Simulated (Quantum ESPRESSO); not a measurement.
**InP, zinc blende: band edges under a change of volume**

How fast do the gaps move when the cell is scaled evenly?

Calculated with Quantum ESPRESSO 7.5, PBEsol, PseudoDojo 0.4.1 norm-conserving potentials, cutoff 1170 eV, Fermi–Dirac smearing 0.02 eV, k-mesh 8×8×8, no spin polarisation, no spin-orbit coupling.

Reference cell, relaxed at zero pressure with PBEsol (F-43m): a = 4.1585 Å, b = 4.1585 Å, c = 4.1585 Å, α = 60.00°, β = 60.00°, γ = 60.00°.

```csv
atom,x,y,z
In,0.0000,0.0000,0.0000
P,0.7500,0.7500,0.7500
```

Levels are read on the k-mesh and along lines from Γ to X = (0.5, 0, 0.5), L = (0.5, 0.5, 0.5), K = (0.375, 0.375, 0.75) and W = (0.5, 0.25, 0.75) in the reciprocal basis of this cell (the letters only name these points), and count from the highest filled level.

```csv
ln(V/V0),gap (eV),direct gap at Γ (eV)
−0.0619,0.891,0.891
−0.0408,0.778,0.778
0.0000,0.558,0.558
0.0198,0.451,0.451
0.0392,0.346,0.346
0.0583,0.244,0.244
```

**Question.** Fit the direct gap at Γ and give it at ln(V/V0) = −0.0202, a row left out above.

A straight line through the 6 rows: the means are 0.002433 for ln(V/V0) and 0.5447 for the level, Σ(Δx)² = 0.01079 and ΣΔxΔy = −0.05813, so the slope is −0.05813/0.01079 = −5.3882 and the intercept 0.5447 − (−5.3882)(0.002433) = 0.5578.

The slope is the volume deformation potential of this gap, −5.39 eV, as a mean over the range. The line gives 0.667 eV. The run itself gives 0.667 eV, so the estimate misses by 0.000 eV, a rounding's worth.

The gap is direct at Γ in every row. Semilocal functionals give gaps that are too small, and the error differs from valley to valley, so the order of close valleys can be wrong too. Spin-orbit coupling, left out here, splits the valence top by 0.1 eV or more with such elements and lowers the gap.

Wall times in the study that this comes from, which may hold more runs than are used here (Quantum ESPRESSO's pw.x, PBEsol, InP, 2 atoms, k-mesh 8×8×8, cutoff 1170.1 eV), all on 4 MPI ranks of Arm Neoverse V1, shared host:

| run | runs | wall time |
| --- | --- | --- |
| cell relaxation | 1 | 23 s |
| relaxation of atoms and bands at fixed density | 7 | 19 to 21 s each |

[Logs are printed without paths, hosts, clocks, repeated set-up lines and the standing remarks that a program may print on its own settings, such as how far it seeks lower states.]
